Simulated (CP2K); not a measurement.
Two runs for the O K edge of maleimide. Run A: CP2K XAS_TDP, all-electron GAPW, PBEh(45%), aug-cc-pVDZ, TDA, no relativity. Run B differs in one setting.

First lines with a strength over 0.0015. A:

```
                     atom  energy (eV)  states  strength, one atom
O1 (bonded to C), 2 alike       526.37       1              0.0363
                                531.69       1              0.0053
                                532.40       1              0.0022
                                533.13       1              0.0024
                                533.17       1              0.0019
```

B:

```
                     atom  energy (eV)  states  strength, one atom
O1 (bonded to C), 2 alike       531.02       1              0.0360
                                536.34       1              0.0052
                                537.05       1              0.0022
                                537.78       1              0.0024
                                537.82       1              0.0019
```

**Question.** Which was it: scalar relativity switched on, the basis, the functional, GW2X switched on?

GW2X switched on. GW2X shifts an atom's lines together and keeps their spacings. Against PBEh(45%) in aug-cc-pVDZ, the leading line moves by +4.65 eV, to 531.02 eV.

Run times and hardware (CP2K, core-level spectrum, PBEh(45%), all-electron, C4H3NO2, 10 atoms, basis aug-cc-pVDZ): 2 runs, 20 to 61 s each, on 2 threads of Arm Neoverse V2, shared host.

[Banner, clock and machine lines of the logs are left out without a mark of their own.]

[Logs are printed without paths, hosts, clocks, repeated set-up lines and the standing remarks that a program may print on its own settings, such as how far it seeks lower states.]

[Hosts, paths, dates, database ids (printed as entryN), source tags and the programs' standing remarks are cut or masked in the printed files.]
